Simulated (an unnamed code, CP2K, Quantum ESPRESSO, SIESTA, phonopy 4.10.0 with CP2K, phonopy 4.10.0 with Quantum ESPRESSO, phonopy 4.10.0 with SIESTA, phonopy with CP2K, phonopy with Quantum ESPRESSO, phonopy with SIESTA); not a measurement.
# Cs3SI (Pm-3m): zone-centre modes from displaced atoms

Wanted: relaxed cell and Γ modes of Cs3SI (Pm-3m), from more than one program.

Method: DFT LDA, scalar-relativistic, plane waves, JTH PAW pseudopotentials (first level), in Quantum ESPRESSO 7.5.

This is a report of a sequence of runs, with most program output left out.

The structure was built from a prototype and need not be the compound's stable phase.

**1. The structure**

Symmetry: Pm-3m, No. 221, cubic system. The conventional cell has a = 6.669 Å, b = 6.669 Å, c = 6.669 Å, α = 90.00°, β = 90.00°, γ = 90.00°. Nearest to I lie 12 Cs at 4.72 Å. Nearest to S lie 6 Cs at 3.33 Å. Nearest to Cs lie 2 S at 3.33 Å and 8 Cs at 4.72 Å and 4 I at 4.72 Å. Farther neighbours and most contacts between anions are not listed.

**2. A probe with smearing**

A cheap run with smearing and empty bands tells whether the crystal has a gap, which sets the smearing width and the k meshes later on.

This step: DFT LDA, scalar-relativistic, plane waves, PAW; PAW set soft_1 (unnamed code).

The input, input.yaml:

```yaml
crystal:
  lattice:
    - [6.669, 0.0, 0.0]
    - [0.0, 6.669, 0.0]
    - [0.0, 0.0, 6.669]
  atoms:
    - { symbol: I, position: [0.0, 0.0, 0.0] }
    - { symbol: S, position: [0.5, 0.5, 0.5] }
    - { symbol: Cs, position: [0.5, 0.5, 0.0] }
    - { symbol: Cs, position: [0.5, 0.0, 0.5] }
    - { symbol: Cs, position: [0.0, 0.5, 0.5] }
kpoints:
  mp_grid: { grid: [4, 4, 4] }
hamiltonian:
  xc: lda
  pseudopotentials: { kind: paw, paw: { folder: soft_1 }, xc_functional: pbe }
scf:
  occupations: { method: gaussian, width: 0.1 }
output:
  forces: true
  stress: true
  eigenvalues: true
```

Launch:

```sh
> dft run input.yaml --threads 4 --pin off --max-ram 9216MiB --backend cpu --events-out ev --progress --plain --runs-dir out
```

It took 2.1 s on 4 threads of Arm Neoverse V1, shared host; peak memory 0.59 GiB; 7.5 s of CPU time.

Numbers from this step:

```yaml
pressure: -1.087 GPa
gap_on_the_k_mesh: 0.8218 eV
volume_per_atom: 59.32 Å³
```

A gap of 0.82 eV opens on this mesh, so the crystal is taken as an insulator; the start stands at -1.1 GPa.

**3. Relaxing the cell, Quantum ESPRESSO LDA**

A level has its own equilibrium cell, which is sought here; levels that aren't relaxed below take the first one's cell. Plane waves with JTH PAW potentials: the basis doesn't move with the atoms and converges with the cutoff.

This step: DFT LDA, scalar-relativistic, plane waves, JTH PAW pseudopotentials (Quantum ESPRESSO 7.5).

The input, relax.py:

```python
import os
import numpy as np
from ase.io import read, write
from ase.calculators.espresso import Espresso, EspressoProfile
from ase.constraints import FixSymmetry
from ase.optimize import BFGS
from ase.filters import FrechetCellFilter

def calculator(label):
    return Espresso(profile=EspressoProfile(command='mpirun -n 4 pw.x -nk 4', pseudo_dir=os.path.abspath('pseudo')), directory=label,
                    pseudopotentials={'I': 'I.upf', 'S': 'S.upf', 'Cs': 'Cs.upf'}, kpts=(4, 4, 4),
                    input_data=dict(ecutwfc=54.0, ecutrho=270.0, occupations='smearing', smearing='gaussian', degauss=0.002, conv_thr=1e-10,
                                    mixing_beta=0.7, electron_maxstep=200, tprnfor=True, tstress=True, disk_io='none'))

atoms = read('POSCAR')
atoms.set_constraint(FixSymmetry(atoms, symprec=1e-3))
atoms.calc = calculator('relax')
opt = BFGS(FrechetCellFilter(atoms), trajectory='relax.traj')
if not opt.run(fmax=0.002, steps=80):
    raise RuntimeError('relaxation not converged')
print('cell', atoms.cell.cellpar().round(4), 'volume per atom', round(atoms.get_volume() / len(atoms), 4))
```

The input, POSCAR:

```
I  S  Cs
 1.0000000000000000
     6.6689999999999996    0.0000000000000000    0.0000000000000000
     0.0000000000000000    6.6689999999999996    0.0000000000000000
     0.0000000000000000    0.0000000000000000    6.6689999999999996
 I   S   Cs 
   1   1   3
Direct
  0.0000000000000000  0.0000000000000000  0.0000000000000000
  0.5000000000000000  0.5000000000000000  0.5000000000000000
  0.5000000000000000  0.5000000000000000  0.0000000000000000
  0.5000000000000000  0.0000000000000000  0.5000000000000000
  0.0000000000000000  0.5000000000000000  0.5000000000000000
```

Launch:

```sh
> python relax.py
```

The steps of the relaxation:

```tsv
step	energy less that of the first step (eV)	volume (Å³)
1	0.0000	296.61
2	-0.0065	295.57
3	-0.1047	262.15
4	-0.1063	264.14
5	-0.1063	263.86
```

```tsv
conventional cell, symmetrised	before	after	change
a (Å)	6.669	6.414	-3.8 %
b (Å)	6.669	6.414	-3.8 %
c (Å)	6.669	6.414	-3.8 %
volume (Å³/atom)	59.32	52.77	-11.0 %
```

The relaxed structure:

```cif
data_structure
_symmetry_space_group_name_H-M 'P 1'
_symmetry_Int_Tables_number 1
_cell_length_a 6.4139
_cell_length_b 6.4139
_cell_length_c 6.4139
_cell_angle_alpha 90.000
_cell_angle_beta 90.000
_cell_angle_gamma 90.000
_cell_volume 263.86
loop_
_atom_site_label
_atom_site_type_symbol
_atom_site_fract_x
_atom_site_fract_y
_atom_site_fract_z
_atom_site_occupancy
I1 I 0.00000 0.00000 0.00000 1
S2 S 0.50000 0.50000 0.50000 1
Cs3 Cs 0.50000 0.50000 0.00000 1
Cs4 Cs 0.50000 0.00000 0.50000 1
Cs5 Cs 0.00000 0.50000 0.50000 1
```

Worked out from the results:

```yaml
volume_per_atom: 52.77 Å³
```

The cutoff is raised for this step, since the stress converges more slowly than the forces and a low one would shrink the cell.

**4. Displaced cells, Quantum ESPRESSO LDA (own cell)**

At the zone centre all cells move alike, so single atoms of the unit cell are moved, by 0.01 Å along the few directions that symmetry leaves unlike.

The input, forces.py:

```python
import os
import numpy as np
from ase.io import read, write
from ase.calculators.espresso import Espresso, EspressoProfile
from glob import glob

def calculator(label):
    return Espresso(profile=EspressoProfile(command='mpirun -n 4 pw.x -nk 4', pseudo_dir=os.path.abspath('pseudo')), directory=label,
                    pseudopotentials={'I': 'I.upf', 'S': 'S.upf', 'Cs': 'Cs.upf'}, kpts=(4, 4, 4),
                    input_data=dict(ecutwfc=40.0, ecutrho=200.0, occupations='smearing', smearing='gaussian', degauss=0.002, conv_thr=1e-10,
                                    mixing_beta=0.7, electron_maxstep=200, tprnfor=True, tstress=False, disk_io='none'))

forces = []
for name in sorted(glob('POSCAR-*')):
    atoms = read(name, format='vasp')
    atoms.calc = calculator(name.replace('POSCAR', 'disp'))
    forces.append(atoms.get_forces())
    print(name, 'energy', round(atoms.get_potential_energy(), 6), 'eV  largest force', round(float(abs(forces[-1]).max()), 5), 'eV/A', flush=True)
np.save('forces.npy', np.array(forces))
```

The input, POSCAR:

```
I  S  Cs
 1.0000000000000000
     6.4139106000000004    0.0000000000000000    0.0000000000000000
     0.0000000000000000    6.4139106000000004    0.0000000000000000
     0.0000000000000000    0.0000000000000000    6.4139106000000004
 I   S   Cs 
   1   1   3
Direct
  0.0000000000000000  0.0000000000000000  0.0000000000000000
  0.5000000000000000  0.5000000000000000  0.5000000000000000
  0.5000000000000000  0.5000000000000000  0.0000000000000000
  0.5000000000000000  0.0000000000000000  0.5000000000000000
  0.0000000000000000  0.5000000000000000  0.5000000000000000
```

The input, displace.py:

```python
import phonopy
from phonopy.interface.calculator import read_crystal_structure, write_supercells_with_displacements

cell, info = read_crystal_structure('POSCAR', interface_mode='vasp')
ph = phonopy.Phonopy(cell, supercell_matrix=[1, 1, 1], primitive_matrix='P')
ph.generate_displacements(distance=0.01)
write_supercells_with_displacements('vasp', ph.supercell, ph.supercells_with_displacements)
ph.save('phonopy_disp.yaml')
print(len(ph.supercells_with_displacements), 'displaced supercells of', len(ph.supercell), 'atoms')
```

Launch:

```sh
> python displace.py
> python forces.py
```

The largest force components lie between 0.0023 and 0.029 eV/Å; forces this small want a tight SCF. The forces are taken at 40 Ry, well under the cutoff of the relaxation, so they carry a larger basis error.

**5. From forces to phonons, Quantum ESPRESSO LDA (own cell)**

Forces over shifts give the constants, symmetry fills in the rest, and the drift of the forces is removed so that the acoustic modes vanish at Γ.

The input, phonons.py:

```python
import numpy as np
import phonopy

ph = phonopy.load('phonopy_disp.yaml', produce_fc=False, is_nac=False)
f = np.load('forces.npy')
ph.forces = f - f.mean(axis=1, keepdims=True)
ph.produce_force_constants()
ph.symmetrize_force_constants()
ph.run_qpoints([[0, 0, 0]])
print('THz', np.round(ph.qpoints.frequencies[0], 3))
ph.set_irreps([0, 0, 0], degeneracy_tolerance=0.05)
ph.show_irreps()
```

Launch:

```sh
> python phonons.py
```

Worked out from the results:

* highest optical zone-centre mode (no LO-TO term): 167.3 cm⁻¹
* lowest optical zone-centre mode: -37.08 cm⁻¹

No LO-TO term; unit eigenvectors of the mass-weighted matrix. The modes at Γ (shares of kinetic energy by element, %) (negative means imaginary):

```tsv
mode	frequency (cm⁻¹)	symmetry	I %	S %	Cs %
1	-37.1	T1u	40	5	54
2	-37.1	T1u	40	5	54
3	-37.1	T1u	40	5	54
4	-29.8	T2u	0	0	100
5	-29.8	T2u	0	0	100
6	-29.8	T2u	0	0	100
7	0.0	T1u	23	6	71
8	0.0	T1u	23	6	72
9	0.0	T1u	23	6	71
10	28.6	T1u	37	17	46
11	28.6	T1u	37	17	46
12	28.6	T1u	37	17	46
13	167.3	T1u	0	72	28
14	167.3	T1u	0	72	28
15	167.3	T1u	0	72	28
```

Displacements in mode 2 (-37.1 cm⁻¹), the largest set to 1:
```
I1   0.08  1.00  0.89
S2   0.06  0.71  0.63
Cs3 -0.06 -0.75  0.34
Cs4 -0.06  0.38 -0.67
Cs5  0.03 -0.75 -0.67
```

Displacements in mode 14 (167.3 cm⁻¹), the largest set to 1:
```
I1   0.00  0.00 -0.01
S2   0.00  0.29  1.00
Cs3  0.00  0.01 -0.30
Cs4  0.00 -0.09  0.03
Cs5  0.00  0.01  0.03
```

The lowest optical mode at Γ is imaginary, 37i cm⁻¹.

**6. Displaced cells, SIESTA LDA DZP**

Strictly confined atomic orbitals (DZP) keep the basis small; forces then carry an error of the basis and a ripple from the real-space grid.

This step: DFT LDA, numerical atomic orbitals (DZP), PseudoDojo norm-conserving pseudopotentials converted to PSML (SIESTA 5.4.2).

The input, forces.py:

```python
import os
import numpy as np
from ase.io import read, write
from ase.units import Rydberg
from ase.calculators.siesta import Siesta
from ase.calculators.siesta.parameters import Species
from glob import glob

def calculator(label):
    return Siesta(label='siesta', directory=label, command='mpirun -n 4 siesta < PREFIX.fdf > PREFIX.out', xc='PW92', basis_set='DZP',
                  energy_shift=0.002 * Rydberg, mesh_cutoff=800 * Rydberg, spin='non-polarized', pseudo_path=os.path.abspath('pseudo'), symlink_pseudos=True,
                  species=[Species(symbol=e, basis_set='DZP', pseudopotential=e + '.psml') for e in ['I', 'S', 'Cs']],
                  fdf_arguments={'kgrid.MonkhorstPack': ['4 0 0 0.0', '0 4 0 0.0', '0 0 4 0.0'], 'SCF.DM.Tolerance': 1e-6, 'MaxSCFIterations': 200, 'SCF.MustConverge': True,
                                 'ElectronicTemperature': '0.01 eV', 'SCF.Mixer.Weight': 0.2, 'SCF.Mixer.History': 8, 'Diag.ParallelOverK': True,
                                 'Grid.CellSampling': ['0.5 0.5 0.0', '0.5 0.0 0.5', '0.0 0.5 0.5']})

forces = []
for name in sorted(glob('POSCAR-*')):
    atoms = read(name, format='vasp')
    atoms.calc = calculator(name.replace('POSCAR', 'disp'))
    forces.append(atoms.get_forces())
    print(name, 'energy', round(atoms.get_potential_energy(), 6), 'eV  largest force', round(float(abs(forces[-1]).max()), 5), 'eV/A', flush=True)
np.save('forces.npy', np.array(forces))
```

POSCAR is that of step 4.

displace.py is that of step 4.

Launch:

```sh
> python displace.py
> python forces.py
```

Worked out from the results:

```yaml
net_force_left_over_by_displaced_cell: 0, 1.00e-4, 7.00e-5 eV/Å
```

The largest force components lie between 0.0024 and 0.050 eV/Å; forces this small want a tight SCF.

**7. Force constants by phonopy, SIESTA LDA DZP**

phonons.py is that of step 5.

Launch:

```sh
> python phonons.py
```

Numbers from this step:

```yaml
highest_optical_zone_centre_mode_no_lo_to_term: 226.9 cm⁻¹
lowest_optical_zone_centre_mode: -33.77 cm⁻¹
```

No LO-TO term; unit eigenvectors of the mass-weighted matrix. Modes at Γ, with each element's share of the kinetic energy (negative means imaginary):

```tsv
mode	frequency (cm⁻¹)	symmetry	I %	S %	Cs %
1	-33.8	T2u	0	0	100
2	-33.8	T2u	0	0	100
3	-33.8	T2u	0	0	100
4	-27.8	T1u	61	1	38
5	-27.8	T1u	61	1	38
6	-27.8	T1u	61	1	38
7	0.0	T1u	23	6	71
8	0.0	T1u	23	6	72
9	0.0	T1u	23	6	71
10	48.0	T1u	16	16	67
11	48.0	T1u	16	16	67
12	48.0	T1u	16	16	67
13	226.9	T1u	0	77	23
14	226.9	T1u	0	77	23
15	226.9	T1u	0	77	23
```

Displacements in mode 1 (-33.8 cm⁻¹), the largest set to 1:
```
I1   0.00  0.00  0.00
S2   0.00  0.00  0.00
Cs3 -0.12  0.11  0.00
Cs4  0.12  0.00  1.00
Cs5  0.00 -0.11 -1.00
```

Displacements in mode 12 (48.0 cm⁻¹), the largest set to 1:
```
I1   0.08 -0.50  0.12
S2  -0.15  1.00 -0.24
Cs3  0.05 -0.32 -0.22
Cs4  0.05  0.89  0.08
Cs5 -0.13 -0.32  0.08
```

The highest optical mode goes from 167 cm⁻¹ in the first level to 227 cm⁻¹ in the same cell.

**8. Side by side: Quantum ESPRESSO LDA JTH PAW 40 (own cell) and SIESTA LDA DZP**

Both runs label their modes, so like is set beside like.

Worked out from the results:

```
root-mean-square difference : 31.76 cm⁻¹
largest difference          : 59.6 cm⁻¹
```

Optical modes, paired by symmetry label. Frequencies side by side, by row:

```tsv
q (reciprocal lattice)	mode	Quantum ESPRESSO LDA JTH PAW 40 (own cell) (cm⁻¹)	SIESTA LDA DZP (cm⁻¹)
0 0 0	1	-37.08	-27.77
0 0 0	2	-37.08	-27.77
0 0 0	3	-37.08	-27.77
0 0 0	4	-29.8	-33.77
0 0 0	5	-29.8	-33.77
0 0 0	6	-29.8	-33.77
0 0 0	10	28.57	48.04
0 0 0	11	28.57	48.04
0 0 0	12	28.57	48.04
0 0 0	13	167.3	226.9
0 0 0	14	167.3	226.9
0 0 0	15	167.3	226.9
```

The largest difference on the solved modes is 59.6 cm⁻¹, 36 % of the first level's highest frequency, on a mode that goes from 167 to 227 cm⁻¹.

**9. Displaced cells, CP2K GFN1-xTB**

Extended tight binding keeps a minimal basis and fitted matrix elements, to save cost against DFT; its parameters were fitted to molecules.

This step: GFN1-xTB tight binding, periodic (CP2K 2026.2).

The input, forces.py:

```python
import os
import numpy as np
from ase.io import read, write
from ase.calculators.cp2k import CP2K
from glob import glob

INP = '''&FORCE_EVAL
 &DFT
  &QS
   METHOD xTB
   EPS_DEFAULT 1E-12
   &XTB
    GFN_TYPE 1
    DO_EWALD T
    CHECK_ATOMIC_CHARGES F
   &END
  &END
  &POISSON
   &EWALD
    EWALD_TYPE SPME
    ALPHA 1.0
    GMAX 75
   &END
  &END
  &KPOINTS
   SCHEME MONKHORST-PACK 4 4 4
   GAMMA_CENTERED T
  &END
  &SCF
   EPS_SCF 1E-6
   SCF_GUESS ATOMIC
   ADDED_MOS 10
   &DIAGONALIZATION
   &END
   &MIXING
    METHOD BROYDEN_MIXING
    ALPHA 0.2
    NBUFFER 10
   &END
   &SMEAR
    METHOD FERMI_DIRAC
    ELECTRONIC_TEMPERATURE 300
   &END
  &END
 &END
&END'''

def calculator(label):
    return CP2K(command='mpirun -n 4 cp2k.psmp -s', label=label, xc=None, basis_set=None, basis_set_file=None, potential_file=None,
                pseudo_potential=None, cutoff=None, max_scf=200, poisson_solver=None, stress_tensor=False, print_level='MEDIUM', inp=INP)

forces = []
for name in sorted(glob('POSCAR-*')):
    atoms = read(name, format='vasp')
    atoms.calc = calculator(name.replace('POSCAR', 'disp'))
    forces.append(atoms.get_forces())
    print(name, 'energy', round(atoms.get_potential_energy(), 6), 'eV  largest force', round(float(abs(forces[-1]).max()), 5), 'eV/A', flush=True)
    atoms.calc.close()
np.save('forces.npy', np.array(forces))
```

POSCAR is that of step 6.

Edit displace.py of step 6 so:

```diff
@@ -5,3 +5,3 @@
 ph = phonopy.Phonopy(cell, supercell_matrix=[1, 1, 1], primitive_matrix='P')
-ph.generate_displacements(distance=0.01)
+ph.generate_displacements(distance=0.03)
 write_supercells_with_displacements('vasp', ph.supercell, ph.supercells_with_displacements)
```

Launch:

```sh
> python displace.py
> python forces.py
```

Numbers from this step:

- net force left over, by displaced cell: 0, 0, 0 eV/Å

The largest force components lie between 0.025 and 0.063 eV/Å.

**10. Force constants by phonopy, CP2K GFN1-xTB**

phonons.py is that of step 7.

Launch:

```sh
> python phonons.py
```

Numbers from this step:

- highest optical zone-centre mode (no LO-TO term): 139.1 cm⁻¹
- lowest optical zone-centre mode: 47.48 cm⁻¹

No LO-TO term; unit eigenvectors of the mass-weighted matrix. The modes at Γ (shares of kinetic energy by element, %):

```tsv
mode	frequency (cm⁻¹)	symmetry	I %	S %	Cs %
1	0.0	T1u	23	6	71
2	0.0	T1u	23	6	71
3	0.0	T1u	23	6	72
4	47.5	T1u	76	4	21
5	47.5	T1u	76	4	21
6	47.5	T1u	76	4	21
7	68.9	T2u	0	0	100
8	68.9	T2u	0	0	100
9	68.9	T2u	0	0	100
10	79.4	T1u	1	0	99
11	79.4	T1u	1	0	99
12	79.4	T1u	1	0	99
13	139.1	T1u	0	90	9
14	139.1	T1u	0	90	9
15	139.1	T1u	0	90	9
```

Displacements in mode 6 (47.5 cm⁻¹), the largest set to 1:
```
I1   0.28  1.00  0.12
S2  -0.13 -0.45 -0.06
Cs3 -0.06 -0.22 -0.05
Cs4 -0.06 -0.40 -0.03
Cs5 -0.11 -0.22 -0.03
```

Displacements in mode 15 (139.1 cm⁻¹), the largest set to 1:
```
I1   0.00  0.01  0.03
S2   0.00  0.25  1.00
Cs3  0.00 -0.02 -0.10
Cs4  0.00 -0.03 -0.08
Cs5  0.00 -0.02 -0.08
```

The highest optical mode goes from 167 cm⁻¹ in the first level to 139 cm⁻¹ in the same cell, which was relaxed with LDA and not with GFN1-xTB. The imaginary modes of the first level are gone.

**11. Side by side: Quantum ESPRESSO LDA JTH PAW 40 (own cell) and CP2K GFN1-xTB**

Numbers from this step:

```yaml
root_mean_square_difference: 71.19 cm⁻¹
largest_difference: 98.7 cm⁻¹
```

Optical modes, paired by symmetry label. Frequencies side by side, by row:

```tsv
q (reciprocal lattice)	mode	Quantum ESPRESSO LDA JTH PAW 40 (own cell) (cm⁻¹)	CP2K GFN1-xTB (cm⁻¹)
0 0 0	1	-37.08	47.48
0 0 0	2	-37.08	47.48
0 0 0	3	-37.08	47.48
0 0 0	4	-29.8	68.9
0 0 0	5	-29.8	68.9
0 0 0	6	-29.8	68.9
0 0 0	10	28.57	79.37
0 0 0	11	28.57	79.37
0 0 0	12	28.57	79.37
0 0 0	13	167.3	139.1
0 0 0	14	167.3	139.1
0 0 0	15	167.3	139.1
```

The largest difference on the solved modes is 98.7 cm⁻¹, 59 % of the first level's highest frequency, on a mode that goes from 30i to 69 cm⁻¹.

**12. All levels side by side**

Results are set side by side.

Optical modes at the zone centre, no LO-TO term. Levels:

```tsv
level	volume (Å³/atom)	highest (cm⁻¹)	median (cm⁻¹)	lowest optical (cm⁻¹)	imaginary modes
Quantum ESPRESSO LDA JTH PAW 40 (own cell)	52.77	167.3	-0.6	-37.1	6
SIESTA LDA DZP	52.77	226.9	10.1	-33.8	6
CP2K GFN1-xTB	52.77	139.1	74.1	47.5	0
```

The highest mode spans 139.1 to 226.9 cm⁻¹ over the rows.

**13. Summary of results**

```json
{
 "space group after relaxation": "Pm-3m",
 "highest and lowest optical mode, Quantum ESPRESSO LDA JTH PAW 40 (own cell)": "167 and -37 cm⁻¹",
 "highest and lowest optical mode, SIESTA LDA DZP": "227 and -34 cm⁻¹",
 "highest and lowest optical mode, CP2K GFN1-xTB": "139 and 48 cm⁻¹",
 "highest optical zone-centre mode (no LO-TO term) (first level)": "167.3 cm⁻¹"
}
```

**Reading.** With Quantum ESPRESSO LDA the optical modes of Cs3SI at the zone centre run from 37i to 167 cm⁻¹, so the structure is a saddle point at this level. Without the LO-TO term the highest polar mode is the transverse one. In the first level's cell, SIESTA LDA DZP misses Quantum ESPRESSO LDA JTH PAW 40 by 19 %, and CP2K GFN1-xTB, the farthest, misses it by 43 % of its highest frequency (root mean square). SIESTA LDA DZP and CP2K GFN1-xTB stand 47 % apart by the same measure. Imaginary modes count as negative numbers here; near zero a small change of the force constants moves a frequency far, so these shares overstate differences in soft modes and another measure could rank the levels otherwise. Only Quantum ESPRESSO LDA JTH PAW 40 (own cell) and SIESTA LDA DZP have imaginary modes at the zone centre. No LO-TO term was added to the displaced-cell results, so polar modes near Γ lack their splitting. Fitted and semiempirical models are trusted only near the systems that they were fitted to. These are harmonic frequencies at zero temperature: anharmonic shifts and linewidths and thermal expansion are left out. Spin-orbit coupling is left out, which can matter for the heavy elements here. The unnamed code's run uses PAW files made for PBE under another functional. The structure is a hypothetical one, built on a prototype.

[Host names and launcher messages were left out of these logs when they were recorded.]

[Logs are printed without paths, hosts, clocks, repeated set-up lines and the standing remarks that a program may print on its own settings, such as how far it seeks lower states.]

[Hosts, paths, dates, database ids (printed as entryN), source tags and the programs' standing remarks are cut or masked in the printed files.]
